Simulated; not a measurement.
# Straining CsPbCl3 (Pm-3m): density functionals against G0W0

Does the cheap functional get the change of gap under strain right for CsPbCl3 (Pm-3m)?

Main program and level: unnamed code; a semilocal functional, HSE06 and G0W0, plane waves, PAW.

## Step 1: The structure

The structure is cubic, space group Pm-3m (No. 221). Conventional cell: a = 5.605 Å, b = 5.605 Å, c = 5.605 Å, α = 90.00°, β = 90.00°, γ = 90.00°. Nearest to Cs lie 12 Cl at 3.96 Å. Nearest to Pb lie 6 Cl at 2.80 Å. Nearest to Cl lie 2 Pb at 2.80 Å and 4 Cs at 3.96 Å. Farther neighbours and most contacts between anions are not listed.

As a file:

```cif
data_structure
_symmetry_space_group_name_H-M 'P 1'
_symmetry_Int_Tables_number 1
_cell_length_a 5.6050
_cell_length_b 5.6050
_cell_length_c 5.6050
_cell_angle_alpha 90.000
_cell_angle_beta 90.000
_cell_angle_gamma 90.000
_cell_volume 176.09
loop_
_atom_site_label
_atom_site_type_symbol
_atom_site_fract_x
_atom_site_fract_y
_atom_site_fract_z
_atom_site_occupancy
Cs1 Cs 0.00000 0.00000 0.00000 1
Pb2 Pb 0.50000 0.50000 0.50000 1
Cl3 Cl 0.50000 0.50000 0.00000 1
Cl4 Cl 0.00000 0.50000 0.50000 1
Cl5 Cl 0.50000 0.00000 0.50000 1
```

The start is a cell from the Crystallography Open Database. Spin-orbit coupling is left out unless a step names it.

## Step 2: Unstrained: relaxing the ions

Gaps follow bond lengths, so the structure is brought to rest first.

This step: DFT, PBE, plane waves, PAW; PAW set soft_1.

Input file input.yaml:

```yaml
crystal:
  lattice:
    - [5.605, 0.0, 0.0]
    - [0.0, 5.605, 0.0]
    - [0.0, 0.0, 5.605]
  atoms:
    - { symbol: Cs, position: [0.0, 0.0, 0.0] }
    - { symbol: Pb, position: [0.5, 0.5, 0.5] }
    - { symbol: Cl, position: [0.5, 0.5, 0.0] }
    - { symbol: Cl, position: [0.0, 0.5, 0.5] }
    - { symbol: Cl, position: [0.5, 0.0, 0.5] }
kpoints:
  mp_grid: { grid: [4, 4, 4] }
hamiltonian:
  xc: pbe
  pseudopotentials: { kind: paw, paw: { folder: soft_1 } }
scf:
  occupations: { method: fermi_dirac, width: 0.02 }
relax:
  f_tol: 0.01
output:
  write_density: true
  write_potential: true
  elf: true
  volumetric_format: npy
```

Run with:

```bash
$ dft run input.yaml --threads 2 --pin off --max-ram 73728MiB --backend cuda --events-out ev --progress --plain --runs-dir out --devices 1 --max-vram 13GiB
```

Numbers of over 12 decimals in the logs are rounded to 6 here.

Log:

```text
GPUs: using 1 of 1 available (devices: 1).
Engine: dft, x86_64-unknown-linux-gnu
Pseudopotentials: kind: paw
Pseudopotential: Cs, paw, valence charge 9, recommended cutoff 420 eV (normal), soft_1/Cs.paw
Pseudopotential: Pb, paw, valence charge 14, recommended cutoff 420 eV (normal), soft_1/Pb.paw
Pseudopotential: Cl, paw, valence charge 7, recommended cutoff 420 eV (normal), soft_1/Cl.paw
Functional definition: PBE
  parameter kappa = 0.804
  parameter beta = 0.066725
  exchange = pbe_x(kappa = kappa, mu = beta*pi^2/3)
  correlation = pbe_c(beta = beta)
device memory: the entry about to start is reckoned to put 1.1 GiB on a device that reports 49.5 GiB free (of which the cap on the GPU budget leaves the run 13.0 GiB)
GPU FFT provider: cuFFT
GPU libraries: cuBLAS 13.8.2, cuFFT 12.4.0, cuSOLVER 12.3.4
Crystal: 5 atoms, lattice volume = 176.087 Å³
Basis set: ecut = 420 eV, 3407 PW (Γ), exchange–correlation on 80×80×80 points (8 copies of the dense FFT grid, shifted against one another)
Bands: 27, of which v1, the nominal top of the filled ones, is band 22 counted from 1 (21 counted from 0)
Symmetry: 48 space group operations
Space group: Pm-3m (ITA 221), of the structure as read, at distance tolerance 5.6e-5 Å
k-points: 10 of 64
Non-local potential: Cs, projectors of the file, l = 0: 3, l = 1: 2, l = 2: 2, l = 3: 2
Non-local potential: Pb, projectors of the file, l = 0: 2, l = 1: 2, l = 2: 2, l = 3: 1
Non-local potential: Cl, projectors of the file, l = 0: 2, l = 1: 2, l = 2: 1
PAW form: soft (Blöchl's): semilocal exchange-correlation on the pseudo side does not see the compensation charge
PAW one-centre angular grid: Cs, 194 points (default); XC on 64 Gauss nodes
PAW one-centre angular grid: Pb, 590 points (default); XC on 64 Gauss nodes
PAW one-centre angular grid: Cl, 110 points (default); XC on 64 Gauss nodes
Initial density: superposition of atomic densities (chi_scale 0.1, normalization cell, long waves kept (reshape's long-wave potential 0.01 eV rms))
Initial wavefunctions: pseudopotential atomic-orbital guess
GPU buffer pool allocated for 64000 grid points (all kernels)
GPU transforms: local potential and band sums: pruned to the plane-wave sphere, on 40×40×40
Functional: x = pbe(κ = 0.804, μ = 0.219515), c = pbe(β = 0.066725)
SCF iter   1: F=—  HF=-20826.798173 eV  |F-HF|=—  |Δ(HF+E_count)|=         —  Δρ=2.28e-2  dr2=2.01e0  ethr=3.10e-3  ⟨swp⟩=7.1  Hψ=1379  notcnv=0
preconditioner: auto → Resta (q_TF=auto, 2.165 Å⁻¹)  ε∞=3.0  [insulator: Δε(μ)=1.631 eV  Ē_g=12.783 eV  σ=0.020 eV  W_gap=1.00  n_scr=26 (ndim 8)  ℏωp=18.1 eV  f_vac=0.014  D(μ)=0.00/eV (n_scr^D=0)  ε∞_Penn≈3.0]
SCF iter   2: F=—  HF=-20826.132025 eV  |F-HF|=—  |Δ(HF+E_count)|=   6.66e-1  Δρ=1.13e-2  dr2=6.82e-1  ethr=3.10e-3  ⟨swp⟩=3.0  Hψ=441  notcnv=0  defer=10
SCF iter   3: F=—  HF=-20825.824640 eV  |F-HF|=—  |Δ(HF+E_count)|=   3.07e-1  Δρ=3.22e-3  dr2=3.53e-2  ethr=1.55e-3  ⟨swp⟩=4.1  Hψ=926  notcnv=0  defer=10
SCF iter   4: F=—  HF=-20825.817178 eV  |F-HF|=—  |Δ(HF+E_count)|=   7.46e-3  Δρ=1.16e-3  dr2=3.34e-3  ethr=8.02e-5  ⟨swp⟩=3.1  Hψ=527  notcnv=0  defer=10
SCF iter   5: F=—  HF=-20825.818161 eV  |F-HF|=—  |Δ(HF+E_count)|=   9.83e-4  Δρ=1.86e-4  dr2=5.69e-5  ethr=7.59e-6  ⟨swp⟩=3.0  Hψ=517  notcnv=0  defer=10
SCF iter   6: F=—  HF=-20825.818302 eV  |F-HF|=—  |Δ(HF+E_count)|=   1.41e-4  Δρ=3.02e-5  dr2=2.13e-6  ethr=1.29e-7  ⟨swp⟩=2.9  Hψ=504  notcnv=0  defer=10
SCF iter   7: F=—  HF=-20825.818305 eV  |F-HF|=—  |Δ(HF+E_count)|=   2.45e-6  Δρ=8.91e-6  dr2=1.03e-7  ethr=4.83e-9  ⟨swp⟩=2.0  Hψ=471  notcnv=0  defer=10
SCF iter   8: F=-20825.818305 eV  HF=-20825.818305 eV  |F-HF|=4.29e-9  |Δ(HF+E_count)|=   7.37e-8  Δρ=1.45e-6  dr2=4.93e-9  ethr=2.27e-10  ⟨swp⟩=9.4  Hψ=1840  notcnv=0
SCF 1 converged in 8 iterations: F = -20825.818305 eV  dr2 = 4.93e-9
[...]
relax step   1: F+E_penalty+E_count = -20825.81830472 eV  Δ(F+E_penalty+E_count) = +0.000e0 eV  max|allowed force component| = 2.932e-26 eV/Å  Δτ_max = 0.0000 Å  (8 SCF iters, accepted)
device memory: the entry about to start is reckoned to put 1.2 GiB on a device that reports 49.0 GiB free (of which the cap on the GPU budget leaves the run 13.0 GiB)
NSCF: frozen V_eff on 10 k-points, pencils in batches of 32, up to order 108
[...]
SCF converged after 8 iterations
Free energy (F): -20825.818305 eV
Harris-Foulkes:  -20825.818305 eV  (|F-HF|=4.29e-9)
Internal energy: -20825.818305 eV  (E = F + TS)
E sigma→0 (E₀):  -20825.818305 eV
Fermi energy:    5.109336 eV
--- Per-component energies (eV) ---
  E_band       = -232.314209
  E_kinetic    = 895.137058
  E_local      = -2607.423870  (includes V_loc(G=0)·N_el)
  E_nonlocal   = 421.694683
  E_hartree    = 982.836008
  E_xc         = -710.786956
  E_vxc        = -628.443091  (∫ρ·V_xc dr)
  E_paw        = -17427.076238  (= ΣΔE_a)
  E_vpaw       = -278.949841  (= ΣTr[D̂ρ^β])
  E_aug_tail   = 0.000314  (compensation charges beyond the density's cutoff)
  E_ewald      = -2380.199303
  E_smearing   = -0.000000  (= −TS)
  E_closure    = -0.000000  (closes the sum)
  Σ components = -20825.818305   (vs F -20825.818305, Δ=0.00e0)
--- Forces (eV/Å), atoms counted from 1 ---
  atom   1  Cs     0.00000000     0.00000000    -0.00000000
  atom   2  Pb    -0.00000000     0.00000000    -0.00000000
  atom   3  Cl     0.00000000     0.00000000     0.00000000
  atom   4  Cl     0.00000000    -0.00000000     0.00000000
  atom   5  Cl     0.00000000     0.00000000     0.00000000
  max |Σ_I F_I| component: 2.03e-26 eV/Å
--- Band table (eV; the first three rows and the last of 10) ---
  k-point 0: bands = [... 18 lower, 1.5092, 1.6167, 1.6167, 1.6167, 7.4952, 8.4310, 8.4310, 9.3401, ... 1 higher]
  k-point 1: bands = [... 18 lower, 1.4601, 1.5619, 1.5619, 1.7145, 8.0001, 8.7815, 8.8353, 8.9828, ... 1 higher]
  k-point 2: bands = [... 18 lower, 1.4113, 1.5063, 1.5063, 2.4608, 7.1792, 8.8334, 9.3407, 9.4821, ... 1 higher]
  k-point 9: bands = [... 18 lower, 1.9365, 1.9365, 1.9365, 4.1518, 6.0888, 6.0888, 6.0888, 9.2519, ... 1 higher]
--- Relaxed structure (1 steps of the walk, 1 accepted, 0 SCFs on fresh bases) ---
  F+E_penalty+E_count = -20825.81830472 eV   max|allowed force component| = 2.932e-26 eV/Å
  atoms:
    - { symbol: Cs, position: [0.0, 0.0, 0.0] }
    - { symbol: Pb, position: [0.5, 0.5, 0.5] }
    - { symbol: Cl, position: [0.5, 0.5, 0.0] }
    - { symbol: Cl, position: [0.0, 0.5, 0.5] }
    - { symbol: Cl, position: [0.5, 0.0, 0.5] }
```

Run time: 6.2 s. Hardware: 1 × NVIDIA H100 80GB HBM3 (shared by 6 runs) with 2 threads of AMD EPYC 7R13 (Zen 3), shared host; peak memory 1 GiB; 4.5 s of CPU time.

The forces vanish from the start, and no atom moves.

## Step 3: Unstrained: PBE

input.yaml, the sections that differ from step 2:

```yaml
kpoints:
  mp_grid: { grid: [4, 4, 4] }
  band_path:
    path: [[0.0, 0.0, 0.0], [0.0, 0.5, 0.0], [0.5, 0.5, 0.0], [0.5, 0.5, 0.5]]
    npoints: 1
scf:
  occupations: { method: fermi_dirac, width: 0.02 }
  n_extra_bands: 5
output:
  eigenvalues: true
  forces: true
  stress: true
# crystal, hamiltonian: as in step 2
# relax: removed
```

Log:

```text
[...]
GPUs: using 1 of 1 available (devices: 1).
[...]
GPU FFT provider: cuFFT
GPU libraries: cuBLAS 13.8.2, cuFFT 12.4.0, cuSOLVER 12.3.4
Crystal: 5 atoms, lattice volume = 176.087 Å³
Basis set: ecut = 420 eV, 3407 PW (Γ), exchange–correlation on 80×80×80 points (8 copies of the dense FFT grid, shifted against one another)
Bands: 27, of which v1, the nominal top of the filled ones, is band 22 counted from 1 (21 counted from 0)
Symmetry: 48 space group operations
[...]
k-points: 10 of 64
[...]
GPU buffer pool allocated for 64000 grid points (all kernels)
[...]
SCF iter   1: F=—  HF=-20826.798173 eV  |F-HF|=—  |Δ(HF+E_count)|=         —  Δρ=2.28e-2  dr2=2.01e0  ethr=3.10e-3  ⟨swp⟩=7.1  Hψ=1379  notcnv=0
[...]
SCF iter   8: F=-20825.818305 eV  HF=-20825.818305 eV  |F-HF|=4.27e-9  |Δ(HF+E_count)|=   7.16e-8  Δρ=1.45e-6  dr2=4.95e-9  ethr=2.27e-10  ⟨swp⟩=13.8  Hψ=1587  notcnv=0
SCF 1 converged in 8 iterations: F = -20825.818305 eV  dr2 = 4.95e-9
[...]
NSCF: frozen V_eff on 4 k-points
SCF converged after 8 iterations
Free energy (F): -20825.818305 eV
[...]
Internal energy: -20825.818305 eV  (E = F + TS)
E sigma→0 (E₀):  -20825.818305 eV
Fermi energy:    5.109336 eV
[...]
--- Stress (GPa, compression-positive) ---
        1.857627       0.000000       0.000000
        0.000000       1.857627       0.000000
        0.000000       0.000000       1.857627
  P = ⅓ Tr σ = 1.8576 GPa (18.576 kbar)
--- Band table (eV; the first three rows and the last of 10) ---
  k-point 0: bands = [... 18 lower, 1.5092, 1.6167, 1.6167, 1.6167, 7.4952, 8.4310, 8.4310, 9.3401, ... 1 higher]
  k-point 1: bands = [... 18 lower, 1.4601, 1.5619, 1.5619, 1.7145, 8.0001, 8.7815, 8.8353, 8.9828, ... 1 higher]
  k-point 2: bands = [... 18 lower, 1.4113, 1.5063, 1.5063, 2.4608, 7.1792, 8.8334, 9.3407, 9.4821, ... 1 higher]
  k-point 9: bands = [... 18 lower, 1.9365, 1.9365, 1.9365, 4.1518, 6.0888, 6.0888, 6.0888, 9.2519, ... 1 higher]
```

It took 7.4 s on 1 × NVIDIA H100 80GB HBM3 (shared by 6 runs) with 2 threads; peak memory 0.98 GiB.

Reading the cycles: dr2 is the Hartree energy of the density residual (eV), the measure of convergence; HF is the Harris–Foulkes estimate of the energy, which meets the free energy F at convergence.

Numbers from this step:

| Quantity | Value |
| --- | --- |
| pressure | 1.858 GPa |
| gap | 1.937 eV |
| valence top at | R |
| conduction bottom at | R |
| least direct gap | 1.937 eV |

The gap is direct, at (0.500, 0.500, 0.500).

## Step 4: Unstrained: G0W0

G0W0 replaces the xc potential by the self-energy, built once from these orbitals. Only a window of levels is corrected, while the sums run over the empty bands that the input names. This step takes PAW set soft_1 files.

This step: G0W0 on PBE, plane waves, PAW; PAW set soft_1.

input.yaml, the sections that differ from step 3:

```yaml
kpoints:
  mp_grid: { grid: [4, 4, 4] }
scf:
  occupations: { method: fixed }
gw:
  n_empty_bands: 662
  ecut_chi: 140
  qp_bands: [v2, c2]
  qp_kpoints: band_edges
  screening: { model: contour_deformation }
# crystal, hamiltonian: as in step 3
# output: removed
```

Log:

```text
GPUs: using 1 of 1 available (devices: 1).
[...]
GPU FFT provider: cuFFT
GPU libraries: cuBLAS 13.8.2, cuFFT 12.4.0, cuSOLVER 12.3.4
Crystal: 5 atoms, lattice volume = 176.087 Å³
Basis set: ecut = 420 eV, 3407 PW (Γ)
Bands: 27, of which v1, the nominal top of the filled ones, is band 22 counted from 1 (21 counted from 0)
Symmetry: 48 space group operations
[...]
k-points: 10 of 64
[...]
GPU buffer pool allocated for 64000 grid points (all kernels)
[...]
SCF iter   1: F=—  HF=-20826.798310 eV  |F-HF|=—  |Δ(HF+E_count)|=         —  Δρ=2.28e-2  dr2=2.01e0  ethr=3.10e-3  ⟨swp⟩=5.0  Hψ=1139  notcnv=0  defer=19
[...]
SCF iter   7: F=-20825.818367 eV  HF=-20825.818367 eV  |F-HF|=3.20e-8  |Δ(HF+E_count)|=   2.89e-6  Δρ=6.29e-6  dr2=5.36e-8  ethr=2.27e-10  ⟨swp⟩=11.3  Hψ=1599  notcnv=0
SCF 1 converged in 7 iterations: F = -20825.818367 eV  dr2 = 5.36e-8
[...]
NSCF: frozen V_eff on 10 k-points, pencils in batches of 32, up to order 108
[...]
G₀W₀ screening: q 1/10
[... further progress lines ...]
SCF converged after 7 iterations
Free energy (F): -20825.818367 eV
[...]
Internal energy: -20825.818367 eV  (E = F + TS)
E sigma→0 (E₀):  -20825.818367 eV
Fermi energy:    4.151850 eV
[...]
--- Band table (eV; the first three rows and the last of 10) ---
  k-point 0: bands = [... 18 lower, 1.5093, 1.6168, 1.6168, 1.6168, 7.4953, 8.4311, 8.4311, 9.3401, ... 1 higher]
  k-point 1: bands = [... 18 lower, 1.4602, 1.5619, 1.5619, 1.7146, 8.0002, 8.7815, 8.8355, 8.9828, ... 1 higher]
  k-point 2: bands = [... 18 lower, 1.4114, 1.5064, 1.5064, 2.4608, 7.1792, 8.8335, 9.3408, 9.4821, ... 1 higher]
  k-point 9: bands = [... 18 lower, 1.9366, 1.9366, 1.9366, 4.1519, 6.0887, 6.0887, 6.0887, 9.2520, ... 1 higher]
--- G₀W₀: contour deformation, 6 samples at zero and on the imaginary axis and 2 off it, 64 q-points, 662 empty bands' worth ---
  eigenvalues of the whole cell's RPA ε∞ on this k-mesh (on a slab, of 1 + 4πα/V) = 4.3305, 4.3305, 4.3305; static W/v taken at q = 0 is 0.230919
  bands read: the sum over 684 bands ends inside a degenerate multiplet in 4 slots, whose members it reads at an even weight; the widest, k=0: bands 683 to 685 (counted from 1) at 2/3 each
  gw.qp_kpoints: band_edges: 3 of 10 stored k-points solved, in 1 pass; an edge of the gap read off the rows below is read off those points alone
    valence top: of the k-points left out ik 5 came nearest to being solved in a further pass, in band 22 (counted from 1, as in the quasiparticle table): it holds the edge there only if its correction is more favourable than any solved in that band by at least 0.817 eV; those differ by 0.478 eV
    conduction bottom: of the k-points left out ik 7 came nearest to being solved in a further pass, in band 23 (counted from 1, as in the quasiparticle table): it holds the edge there only if its correction is more favourable than any solved in that band by at least 0.432 eV; those differ by 0.149 eV
    ik  band        ε_KS         Σx   Σc(E_QP)       V_xc       Z   E_QP_lin       E_QP  E_QP is
     0    21      1.6168   -20.6387     3.0775   -16.2523  0.7382     0.2554     0.3079  root
     0    22      1.6168   -20.6387     3.0775   -16.2523  0.7382     0.2554     0.3079  root
     0    23      7.4953    -3.7599    -3.3428    -7.4040  0.8309     7.7982     7.7968  root
     0    24      8.4311    -3.5009    -3.3085    -7.2787  0.8307     8.9041     8.9004  root
     8    21      1.9316   -20.8824     3.0484   -16.5094  0.7410     0.5555     0.6070  root
     8    22      3.5357   -20.0758     1.0952   -18.0928  0.7719     2.6328     2.6480  root
     8    23      6.3784    -8.3873    -3.3956   -12.2335  0.8006     6.8325     6.8291  root
     8    24      6.3784    -8.3873    -3.3956   -12.2335  0.8006     6.8325     6.8291  root
     9    21      1.9366   -20.8988     3.0478   -16.5268  0.7410     0.5612     0.6125  root
     9    22      4.1519   -20.3628     0.8211   -18.7103  0.7760     3.3085     3.3205  root
     9    23      6.0887    -7.9024    -3.3564   -11.6821  0.8047     6.5148     6.5119  root
     9    24      6.0887    -7.9024    -3.3564   -11.6821  0.8047     6.5148     6.5119  root
```

Elapsed: 22 s, on 1 × NVIDIA H100 80GB HBM3 (shared by 6 runs) with 2 threads; peak memory 2.3 GiB.

Numbers from this step:

* bands summed: 684
* RPA ε∞ on this mesh (eigenvalues): 4.331, 4.331, 4.331
* plane waves in the screening matrix: 691
* q-points in the mesh: 64
* G0W0 gap on the mesh: 3.191 eV
* k of the valence top: -0.5, -0.5, -0.5
* k of the conduction bottom: -0.5, -0.5, -0.5
* starting gap on the mesh: 1.937 eV
* Z at the valence top: 0.7760
* Z at the conduction bottom: 0.8047
* least direct G0W0 gap on the computed points: 3.191 eV

The gap on the mesh goes from 1.94 eV to 3.19 eV, a correction of +1.25 eV. Between the two edge states, bare exchange in place of the xc potential would open the gap by 5.43 eV, and correlation takes back 4.18 eV.

## Step 5: Unstrained: HSE06

The screened hybrid is the usual rung above semilocal functionals: a quarter of exact exchange, cut off beyond a few ångström.

This step: DFT, HSE06, plane waves, PAW; PAW set soft_1.

Input file input.yaml:

```yaml
crystal:
  lattice:
    - [5.605, 0.0, 0.0]
    - [0.0, 5.605, 0.0]
    - [0.0, 0.0, 5.605]
  atoms:
    - { symbol: Cs, position: [0.0, 0.0, 0.0] }
    - { symbol: Pb, position: [0.5, 0.5, 0.5] }
    - { symbol: Cl, position: [0.5, 0.5, 0.0] }
    - { symbol: Cl, position: [0.0, 0.5, 0.5] }
    - { symbol: Cl, position: [0.5, 0.0, 0.5] }
kpoints:
  mp_grid: { grid: [2, 2, 2] }
  band_path:
    path: [[0.0, 0.0, 0.0], [0.0, 0.5, 0.0], [0.5, 0.5, 0.0], [0.5, 0.5, 0.5]]
    npoints: 1
hamiltonian:
  xc: hse06
  pseudopotentials: { kind: paw, paw: { folder: soft_1 } }
scf:
  occupations: { method: fixed }
  n_extra_bands: 5
output:
  eigenvalues: true
```

Log:

```text
[...]
exact exchange: scf.exx.singularity resolves to wigner_seitz, which cuts the screened interaction at the faces of the exchange supercell's Wigner-Seitz cell, so that each pair interacts once, at the shortest of its separations (the periodic images that this leaves out come, for a point-like exchange hole, to about 0.002 eV on a filled level). The cut falls within the interaction's reach, and what an exchange supercel [...]
GPUs: using 1 of 1 available (devices: 1).
[...]
davidson cushion auto → on  (no smearing: the cushion is to keep the highest requested band from converging to the state above it; pin scf.eigensolver.cushion to override)
[...]
GPU FFT provider: cuFFT
GPU libraries: cuBLAS 13.8.2, cuFFT 12.4.0, cuSOLVER 12.3.4
Crystal: 5 atoms, lattice volume = 176.087 Å³
Basis set: ecut = 420 eV, 3407 PW (Γ)
Bands: 27, of which v1, the nominal top of the filled ones, is band 22 counted from 1 (21 counted from 0)
Symmetry: 48 space group operations
[...]
SCF 3 converged in 2 iterations: F = -20835.855960 eV  dr2 = 7.17e-8
hybrid outer 2: dexx = +2.603e-7 eV, tail = 1.71e-7 eV, Δε = 2.05e-3 eV (about 2.16e-4 eV left of the loop's levels)
[...]
hybrid SCF converged: 2 outer / 7 inner (+5 warm-up), last move |dexx| = 2.60e-7 eV, tail = 1.71e-7 eV
Stability not checked: this state was not tested for a lower state beside it, because the functional holds exact exchange (a hybrid, or Hartree-Fock), whose exchange loop this test does not read (fock_operator; see scf.lower_state_search)
Free energy (F): -20835.855961 eV
Frozen-core exchange: fock
[...]
Internal energy: -20835.855961 eV  (E = F + TS)
E sigma→0 (E₀):  -20835.855961 eV
Fermi energy:    3.663823 eV
[...]
--- Band table (eV) ---
  k-point 0: bands = [... 18 lower, 0.5700, 0.7044, 0.7044, 0.7044, 7.8232, 8.7709, 8.7709, 9.7329, ... 1 higher]
  k-point 1: bands = [... 18 lower, 0.4664, 0.5813, 0.5813, 1.7522, 7.5112, 9.2147, 9.7367, 9.9497, ... 1 higher]
  k-point 2: bands = [... 18 lower, 0.3772, 0.4836, 1.0277, 2.7480, 6.9743, 6.9743, 9.5075, 9.9779, ... 1 higher]
  k-point 3: bands = [... 18 lower, 1.0373, 1.0373, 1.0373, 3.6638, 6.3578, 6.3578, 6.3578, 9.6379, ... 1 higher]
```

Wall time 11 s (1 × NVIDIA H100 80GB HBM3 (shared by 6 runs) with 2 threads); peak memory 1.1 GiB.

Numbers from this step:

```yaml
gap: 2.694 eV
valence_top_at: R
conduction_bottom_at: R
least_direct_gap: 2.694 eV
exact_exchange_fraction: 0.25
```

The gap stands +0.76 eV against PBE.

(Continued in part 2 of 4.)

[Paths, hosts, dates, memory and timing lines, banners, echoed tables and standing remarks are left out of the program output.]

[Logs are printed without paths, hosts, clocks, repeated set-up lines and the standing remarks that a program may print on its own settings, such as how far it seeks lower states.]

[Runs of the session that timed out or met a known fault of the program may be left out.]

[Cells called generated may have been cut or substituted from an entry of the Crystallography Open Database or the Materials Project.]

[Hosts, paths, dates, database ids (printed as entryN), source tags and the programs' standing remarks are cut or masked in the printed files.]
